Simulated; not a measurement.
# Which site? a vacancy of N in random wurtzite alloy of AlN and GaN (72 atoms), part 2 of 3

At which site of random wurtzite alloy of AlN and GaN (72 atoms) does a vacancy of N cost least, and what about the site decides it?

Kohn-Sham DFT, r2SCAN, PAW (set soft_2), plane waves.

The cell: 18 Ga, 36 N and 18 Al. The Brillouin zone is sampled at Γ only, in a cell whose shortest periodic width is 8 Å.

So far. Step 2 (Single point at the start): The r.m.s. force at the start is 0.58 eV/Å. Step 3 (Relaxation): The relaxation converged after 4 steps, 1.55 eV below its start, with a largest force component of 0.045 eV/Å.

## Step 4: Single point at the relaxed geometry

One more single point at the end of the walk gives the fuller output and checks the residual forces.

File input.yaml:

```yaml
crystal:
  lattice:
    - [9.4515, 0.0, 0.0]
    - [-4.72575, 8.18524, 0.0]
    - [0.0, 0.0, 10.167]
  atoms:
    - { symbol: Ga, position: [0.00231, 0.00239, 0.00015] }
    - { symbol: "N", position: [0.11448, 0.2286, 0.06104] }
    - { symbol: Al, position: [0.11329, 0.22433, 0.24815] }
    - { symbol: "N", position: [0.00616, 0.00421, 0.30551] }
    - { symbol: Ga, position: [0.00094, 0.00183, 0.49819] }
    - { symbol: "N", position: [0.11184, 0.22341, 0.56637] }
    [... 60 atom lines left out ...]
    - { symbol: Ga, position: [0.77756, 0.88733, 0.25016] }
    - { symbol: "N", position: [0.66368, 0.66106, 0.313] }
    - { symbol: Al, position: [0.66531, 0.66546, 0.50055] }
    - { symbol: "N", position: [0.77581, 0.88448, 0.5561] }
    - { symbol: Ga, position: [0.77804, 0.88828, 0.74807] }
    - { symbol: "N", position: [0.66351, 0.6617, 0.80685] }
kpoints:
  mp_grid: { grid: [1, 1, 1] }
hamiltonian:
  xc: r2scan
scf:
  occupations: { method: fermi_dirac, width: 0.05 }
output:
  forces: true
  stress: true
  populations: true
  dos:
    method: { smearing: { sigma: 0.15 } }
    de: 0.1
    projected: { site_lists: { Al: [Al], Ga: [Ga], "N": ["N"] } }
  eigenvalues: true
  write_density: true
  write_potential: true
  volumetric_format: npy
  elf: true
```

On the command line:

```
dft run input.yaml --threads 4 --pin off --max-ram 8192MiB --backend cpu --events-out ev --progress --plain --runs-dir out
```

Numbers of over 12 decimals in the logs are rounded to 6 here.

The log of the run:

```text
[...]
Crystal: 72 atoms, lattice volume = 786.548 Å³
Basis set: ecut = 500 eV, 19957 PW (Γ), exchange–correlation on 288×288×300 points (64 copies of the dense FFT grid, shifted against one another)
Bands: 306, of which v1, the nominal top of the filled ones, is band 234 counted from 1 (233 counted from 0)
Symmetry: 1 space group operations
[...]
k-points: 1
[...]
SCF iter   1: F=—  HF=-91881.425946 eV  |F-HF|=—  |Δ(HF+E_count)|=         —  Δρ=1.23e-2  dr2=8.42e-1  dr2_τ=4.95e0  ethr=1.77e-3  ⟨swp⟩=6.0  Hψ=1325  notcnv=0  defer=12
[...]
SCF iter   9: F=-91883.284703 eV  HF=-91883.284703 eV  |F-HF|=6.25e-8  |Δ(HF+E_count)|=   7.62e-8  Δρ=2.75e-6  dr2=5.55e-8  dr2_τ=6.75e-9  ethr=2.14e-11  ⟨swp⟩=18.0  Hψ=2553  notcnv=0
SCF 1 converged in 9 iterations: F = -91883.284703 eV  dr2 = 5.55e-8
[...]
SCF converged after 9 iterations
Free energy (F): -91883.284703 eV
[...]
Internal energy: -91883.284703 eV  (E = F + TS)
E sigma→0 (E₀):  -91883.284703 eV
Fermi energy:    10.010932 eV
[...]
--- Forces (eV/Å), atoms counted from 1 ---
  atom   1  Ga     0.02048580     0.02162871     0.01444822
  atom   2  N     -0.01666723    -0.02352850    -0.00991269
  atom   3  Al     0.01391069     0.01611101    -0.00551303
  atom   4  N     -0.00154716    -0.00670567     0.00535375
  atom   5  Ga    -0.00840477     0.03405448     0.00170971
  atom   6  N     -0.01203414    -0.02523643     0.00794739
  atom   7  Al     0.01635440     0.01706396     0.01541190
  atom   8  N     -0.01649938    -0.01913778    -0.00833953
  atom   9  Al     0.00766848    -0.00029000     0.00838156
  atom  10  N     -0.02482306     0.00748611    -0.02115725
  atom  11  Al     0.00542044     0.00981687     0.00396062
  atom  12  N      0.00132994    -0.01578361     0.02834107
  atom  13  Ga     0.01698085    -0.01063243    -0.01270183
  atom  14  N     -0.01859764     0.01146576     0.00080902
[...]
atom  71  Ga     0.00134020    -0.00979704    -0.00124532
  atom  72  N      0.00715791     0.02494496     0.01775822
  max |Σ_I F_I| component: 1.52e-3 eV/Å
--- Stress (GPa, compression-positive) ---
       -0.181575       0.006180       0.001556
        0.006180      -0.202902      -0.002994
        0.001555      -0.002948      -1.257965
  P = ⅓ Tr σ = -0.5475 GPa (-5.475 kbar)
--- Band table (eV) ---
[...]
--- Löwdin populations: 72 sites ---
  site symbol       q [e]
     0     Ga     12.1734
     1      N      6.0189
     2     Al      1.8234
[...]
71      N      5.9464
  spilling = 0.004338 (of n_electrons = 468.000000)
```

The job ended after 34 s (4 threads of Arm Neoverse V1, shared host; peak memory 2.3 GiB; 2.2 min of CPU time).

Numbers from this run:

```yaml
free_energy: -91883.2847 eV
free_energy_per_atom: -1276.1567 eV/atom
scf_cycles: 9
pressure: -0.5475 GPa
r_m_s_force_component: 0.01479 eV/Å
longest_force: 0.04889 eV/Å
fermi_energy: 10.01 eV
spacing_of_highest_filled_and_lowest_empty_level: 3.43 eV
spilling_of_the_projection: 0.004338
```

## Step 5: Vacancy of N, site N28

The site has 4 bonded neighbours (Al3Ga) at 1.92 Å on average, by cutoffs that count no bonds between two metal atoms or like ions. The change is made in the relaxed cell and the atoms are relaxed again, with spin allowed.

File input.yaml:

```yaml
crystal:
  lattice:
    - [9.4515, 0.0, 0.0]
    - [-4.72575, 8.18524, 0.0]
    - [0.0, 0.0, 10.167]
  atoms:
    [... atom lines 1 to 24 left out ...]
    - { symbol: Al, position: [0.33415, 0.00178, 0.0026] }
    - { symbol: "N", position: [0.44454, 0.22325, 0.05931] }
    - { symbol: Al, position: [0.44374, 0.22298, 0.24756], spin: 0.6 }
    - { symbol: Ga, position: [0.33426, 0.00143, 0.49733], spin: 0.6 }
    - { symbol: "N", position: [0.44389, 0.2223, 0.5671] }
    - { symbol: Al, position: [0.44422, 0.22402, 0.75436] }
    - { symbol: "N", position: [0.33603, 0.00546, 0.81579] }
    [... atom lines 32 to 71 left out ...]
magnetization:
  spin_polarized: true
kpoints:
  mp_grid: { grid: [1, 1, 1] }
hamiltonian:
  xc: r2scan
scf:
  occupations: { method: fermi_dirac, width: 0.025 }
  lower_state_search: "off"
output:
  forces: true
  eigenvalues: true
relax:
  f_tol: 0.05
  max_steps: 90
```

The log of the run:

```text
[...]
Crystal: 71 atoms, lattice volume = 786.548 Å³
Basis set: ecut = 500 eV, 19957 PW (Γ), exchange–correlation on 288×288×300 points (64 copies of the dense FFT grid, shifted against one another)
Bands: 304, of which v1, the nominal top of the filled ones, is band 232 counted from 1 (231 counted from 0)
Symmetry: 1 space group operations
[...]
k-points: 1
[...]
Starting moments: Σ|m| = 2.4 μB on 4 of 71 sites
[...]
SCF iter   1: F=-91442.826371 eV  HF=-91518.630982 eV  |F-HF|=7.58e1  |Δ(HF+E_count)|=         —  Δρ=6.28e-2 (↑6.07e-2 ↓6.28e-2)  dr2=1.22e2  dr2_τ=3.68e0  dr2_m=8.04e-1  M=0.512 μB ∫|m|=0.860 μB  β_m=0.30  ethr=3.10e-3  ⟨swp⟩=6.0  Hψ=2396  notcnv=0  defer=8
[...]
spin=Collinear: Resta preconditioning applied to the charge; magnetization (m = ρ↑ − ρ↓) channel mixes plain (no charge-response kernel on spin).
SCF iter   2: F=-91480.937562 eV  HF=-91496.507849 eV  |F-HF|=1.56e1  |Δ(HF+E_count)|=    2.21e1  Δρ=3.68e-2 (↑3.56e-2 ↓3.68e-2)  dr2=3.85e1  dr2_τ=2.43e-1  dr2_m=4.39e-1  M=0.990 μB ∫|m|=1.224 μB  β_m=0.30  ethr=3.10e-3  ⟨swp⟩=3.0  Hψ=1193  notcnv=0  defer=132  κ⁻¹=1.0e0(r=1)
[...]
SCF iter   7: F=-91493.101223 eV  HF=-91493.081899 eV  |F-HF|=1.93e-2  |Δ(HF+E_count)|=   1.71e-2  Δρ=1.68e-3 (↑1.68e-3 ↓1.55e-3)  dr2=2.06e-3  dr2_τ=9.72e-5  dr2_m=1.83e-2  M=1.000 μB ∫|m|=1.185 μB  β_m=1.20  ethr=2.98e-6  ⟨swp⟩=2.0  Hψ=986  notcnv=0  defer=130
[...]
spin-set hold released at iteration 7 (site moments contracting): the magnetisation degrees of freedom join the quasi-Newton model from the next iteration; the mixer history was flushed
SCF iter   8: F=-91493.110475 eV  HF=-91493.097708 eV  |F-HF|=1.28e-2  |Δ(HF+E_count)|=   1.58e-2  Δρ=3.64e-4 (↑3.38e-4 ↓3.64e-4)  dr2=1.19e-3  dr2_τ=2.56e-5  dr2_m=6.23e-4  M=1.000 μB ∫|m|=1.204 μB  β_m=1.20  ethr=4.44e-7  ⟨swp⟩=3.5  Hψ=1176  notcnv=0  defer=130  κ⁻¹=1.0e0(r=1)
[...]
SCF iter  12: F=-91493.111947 eV  HF=-91493.111948 eV  |F-HF|=1.35e-6  |Δ(HF+E_count)|=   6.56e-5  Δρ=1.64e-5 (↑1.64e-5 ↓1.55e-5)  dr2=9.42e-6  dr2_τ=3.99e-8  dr2_m=4.49e-8  M=1.000 μB ∫|m|=1.210 μB  ethr=6.49e-9  ⟨swp⟩=14.5  Hψ=3374  notcnv=0
SCF 1 converged in 12 iterations: F = -91493.111947 eV  dr2 = 9.42e-6
[...]
relax step   1: F+E_penalty+E_count = -91493.11194687 eV  Δ(F+E_penalty+E_count) = +0.000e0 eV  max|allowed force component| = 7.787e-1 eV/Å  Δτ_max = 0.0000 Å  (12 SCF iters, dr2 threshold 6.25e-5 eV, accepted)
[... from here on, the SCF cycles and remarks between the steps are left out ...]
relax step   2: F+E_penalty+E_count = -91493.23108764 eV  Δ(F+E_penalty+E_count) = -1.191e-1 eV  max|allowed force component| = 3.286e-1 eV/Å  Δτ_max = 0.0368 Å  (7 SCF iters, dr2 threshold 3.79e-5 eV, accepted)
relax step   3: F+E_penalty+E_count = -91493.25632149 eV  Δ(F+E_penalty+E_count) = -2.523e-2 eV  max|allowed force component| = 9.996e-2 eV/Å  Δτ_max = 0.0291 Å  (8 SCF iters, dr2 threshold 6.75e-6 eV, accepted)
relax step   4: F+E_penalty+E_count = -91493.26067654 eV  Δ(F+E_penalty+E_count) = -4.355e-3 eV  max|allowed force component| = 6.303e-2 eV/Å  Δτ_max = 0.0181 Å  (11 SCF iters, accepted)
relax step   5: F+E_penalty+E_count = -91493.26352880 eV  Δ(F+E_penalty+E_count) = -2.852e-3 eV  max|allowed force component| = 5.376e-2 eV/Å  Δτ_max = 0.0137 Å  (11 SCF iters, accepted)
relax step   6: F+E_penalty+E_count = -91493.26725599 eV  Δ(F+E_penalty+E_count) = -3.727e-3 eV  max|allowed force component| = 6.492e-2 eV/Å  Δτ_max = 0.0318 Å  (11 SCF iters, accepted)
relax step   7: F+E_penalty+E_count = -91493.26922624 eV  Δ(F+E_penalty+E_count) = -1.970e-3 eV  max|allowed force component| = 4.944e-2 eV/Å  Δτ_max = 0.0117 Å  (8 SCF iters, dr2 threshold 3.07e-6 eV, accepted)
relax step   8: F+E_penalty+E_count = -91493.26922638 eV  Δ(F+E_penalty+E_count) = -1.439e-7 eV  max|allowed force component| = 4.937e-2 eV/Å  Δτ_max = 0.0000 Å  (3 SCF iters, accepted)
[...]
SCF iter   2: F=-91493.269226 eV  HF=-91493.269226 eV  |F-HF|=1.37e-8  |Δ(HF+E_count)|=   1.03e-8  Δρ=1.10e-6 (↑1.10e-6 ↓1.06e-6)  dr2=4.24e-8  dr2_τ=1.32e-10  dr2_m=1.54e-11  M=1.000 μB ∫|m|=1.213 μB  ethr=1.46e-11  ⟨swp⟩=3.5  Hψ=1269  notcnv=0
SCF 9 converged in 2 iterations: F = -91493.269226 eV  dr2 = 4.24e-8
SCF converged after 2 iterations
Stability not checked: this state was not tested for a lower state beside it, because the mixer in use, unlike msr1, does not test its closes by its own steps (another_mixer; see scf.mixing.algorithm and scf.lower_state_search)
Magnetization: 1.0000 μB (232.0000 up, 231.0000 down)
Absolute magnetization: 1.2052 μB (∫|ρ↑−ρ↓|, with the PAW one-centre terms)
[...]
Per-site moments (μB) at R_I (Å): [(0.0024484, 0.797968), (0.00012991, 0.781090), (0.0001685, 0.781744), (-0.000271211, 0.781877), (-5.293527728081902e-5, [...]
Free energy (F): -91493.269226 eV
[...]
Internal energy: -91493.269226 eV  (E = F + TS)
E sigma→0 (E₀):  -91493.269226 eV
Entropy (-TS):   -0.000000 eV (-0.000 meV/atom)
Fermi energy:    11.399159 eV
[...]
--- Forces (eV/Å), atoms counted from 1 ---
  atom   1  Ga     0.00169056    -0.00716445     0.01817277
  atom   2  N     -0.00254930     0.00447970    -0.00657343
  atom   3  Al    -0.00146970    -0.00309773     0.00046670
  atom   4  N     -0.01319414     0.00227244     0.00406111
  atom   5  Ga     0.00039545     0.00114669    -0.00326707
  atom   6  N      0.00028243     0.00057520    -0.00100763
  atom   7  Al     0.00507697     0.00345790    -0.00169332
  atom   8  N      0.00429677    -0.00196745    -0.01467553
  atom   9  Al     0.00056155    -0.00222857     0.00559870
  atom  10  N     -0.00082077    -0.00255436    -0.00241272
  atom  11  Al     0.00246512    -0.00216683    -0.00567878
  atom  12  N     -0.00608596    -0.00195811     0.00254940
  atom  13  Ga    -0.00065048     0.00149413     0.00015687
  atom  14  N     -0.00361670    -0.00172575    -0.00271158
[...]
atom  70  Ga     0.00078701    -0.00111316     0.00369585
  atom  71  N      0.00101225    -0.00296744    -0.01123101
  max |Σ_I F_I| component: 1.62e-3 eV/Å
--- Band table (eV) ---
[...]
--- Relaxed structure (8 steps of the walk, 8 accepted, 0 SCFs on fresh bases) ---
  F+E_penalty+E_count = -91493.26922638 eV   max|allowed force component| = 4.937e-2 eV/Å
  atoms:
    - { symbol: Ga, position: [0.000577697, 0.00201504, -0.00200725] }
    - { symbol: N, position: [0.113453, 0.227336, 0.061400] }
    - { symbol: Al, position: [0.112993, 0.222883, 0.248082] }
    - { symbol: N, position: [0.009272, 0.00238889, 0.304726] }
[...]
- { symbol: N, position: [0.663811, 0.662228, 0.806676] }
```

Wall time 9.9 min (4 threads); peak memory 3 GiB; 39 min of CPU time.

The relaxation converged after 8 steps, 0.157 eV below its start, with a largest force component of 0.049 eV/Å.

The surroundings of the place of the removed atom, after relaxation: 10 atoms, nearest first, with positions taken from that point. Atoms keep their numbers of the cell before the removal, where the removed atom was number 28.

| atom | x | y | z | distance (Å) | bonds |
| --- | --- | --- | --- | --- | --- |
| Al27 | -0.01 | 1.80 | -0.53 | 1.88 | 3 |
| Ga29 | 0.01 | 0.09 | 1.90 | 1.90 | 3 |
| Al43 | 1.54 | -0.97 | -0.60 | 1.92 | 3 |
| Al19 | -1.55 | -0.96 | -0.62 | 1.93 | 3 |
| Al25 | 0.00 | -0.02 | -3.03 | 3.03 | 4 |
| N26 | 0.00 | 1.80 | -2.45 | 3.04 | 4 |
| N4 | -3.07 | 0.01 | 0.01 | 3.07 | 4 |
| N52 | 3.07 | -0.03 | 0.02 | 3.07 | 4 |
| N42 | 1.56 | -0.93 | -2.48 | 3.08 | 4 |
| N18 | -1.57 | -0.93 | -2.50 | 3.10 | 4 |

The column of bonds counts only the pairs N-Al within 2.33 Å, N-Ga within 2.38 Å; other neighbours, such as metal atoms beside each other in a compound, aren't counted, and periodic images can show an atom twice.

The largest move is 0.11 Å, by Ga29.

## Step 6: Vacancy of N, site N54

The site has 4 bonded neighbours (Ga4) at 1.94 Å on average. 

Input and log are left out; they have the form of those shown for this kind of step.

It took 7.4 min on 4 threads of Arm Neoverse V1, shared host; peak memory 3 GiB; 29 min of CPU time.

The relaxation converged after 5 steps, 0.254 eV below its start, with a largest force component of 0.040 eV/Å.

The surroundings of the place of the removed atom, after relaxation: 10 atoms, nearest first, with positions taken from that point. Atoms keep their numbers of the cell before the removal, where the removed atom was number 54.

| atom | x | y | z | distance (Å) | bonds |
| --- | --- | --- | --- | --- | --- |
| Ga61 | -1.51 | 0.85 | -0.60 | 1.84 | 3 |
| Ga13 | 1.51 | 0.86 | -0.60 | 1.84 | 3 |
| Ga53 | -0.01 | -1.78 | -0.70 | 1.91 | 3 |
| Ga55 | 0.00 | 0.11 | 1.95 | 1.95 | 3 |
| N56 | 0.00 | -1.79 | 2.52 | 3.09 | 4 |
| N30 | -3.12 | -0.02 | 0.08 | 3.12 | 4 |
| N6 | 3.12 | -0.01 | 0.07 | 3.12 | 4 |
| N62 | -1.60 | 2.72 | 0.03 | 3.15 | 4 |
| N14 | 1.60 | 2.72 | 0.03 | 3.16 | 4 |
| N12 | 1.61 | 0.91 | -2.57 | 3.17 | 4 |

The column of bonds counts only the pairs N-Al within 2.33 Å, N-Ga within 2.38 Å; other neighbours, such as metal atoms beside each other in a compound, aren't counted, and periodic images can show an atom twice.

The largest move is 0.10 Å, by Ga61.

## Step 7: Vacancy of N, site N60

The site has 4 bonded neighbours (Al2Ga2) at 1.93 Å on average. 

Input and log are left out; they have the form of those shown for this kind of step.

It took 6.6 min on 4 threads of Arm Neoverse V1, shared host; peak memory 3 GiB; 26 min of CPU time.

The relaxation converged after 5 steps, 0.219 eV below its start, with a largest force component of 0.018 eV/Å.

## Step 8: Vacancy of N, site N72

The site has 4 bonded neighbours (Al2Ga2) at 1.92 Å on average. 

Input and log are left out; they have the form of those shown for this kind of step.

It took 6.2 min on 4 threads of Arm Neoverse V1, shared host; peak memory 3 GiB.

The relaxation converged after 5 steps, 0.219 eV below its start, with a largest force component of 0.040 eV/Å.

The surroundings of the place of the removed atom, after relaxation: 10 atoms, nearest first, with positions taken from that point. Atoms keep their numbers of the cell before the removal, where the removed atom was number 72.

| atom | x | y | z | distance (Å) | bonds |
| --- | --- | --- | --- | --- | --- |
| Ga71 | 0.03 | 1.75 | -0.66 | 1.87 | 3 |
| Al63 | 1.59 | -0.84 | -0.58 | 1.89 | 3 |
| Al39 | -1.59 | -0.87 | -0.57 | 1.90 | 3 |
| Ga65 | -0.01 | -0.06 | 1.91 | 1.91 | 3 |
| N62 | 1.55 | -0.84 | -2.47 | 3.03 | 4 |
| N38 | -1.57 | -0.82 | -2.47 | 3.04 | 4 |
| N64 | 1.53 | -2.63 | 0.06 | 3.04 | 4 |
| N40 | -1.57 | -2.66 | 0.05 | 3.09 | 4 |
| Al69 | 0.00 | 0.06 | -3.10 | 3.10 | 4 |
| N48 | -3.14 | 0.02 | 0.03 | 3.14 | 4 |

The column of bonds counts only the pairs N-Al within 2.33 Å, N-Ga within 2.38 Å; other neighbours, such as metal atoms beside each other in a compound, aren't counted, and periodic images can show an atom twice.

The largest move is 0.12 Å, by Ga71.

[end of part 2 of 3]

[Logs are printed without paths, hosts, clocks, repeated set-up lines and the standing remarks that a program may print on its own settings, such as how far it seeks lower states.]

[Hosts, paths, dates, database ids (printed as entryN), source tags and the programs' standing remarks are cut or masked in the printed files.]
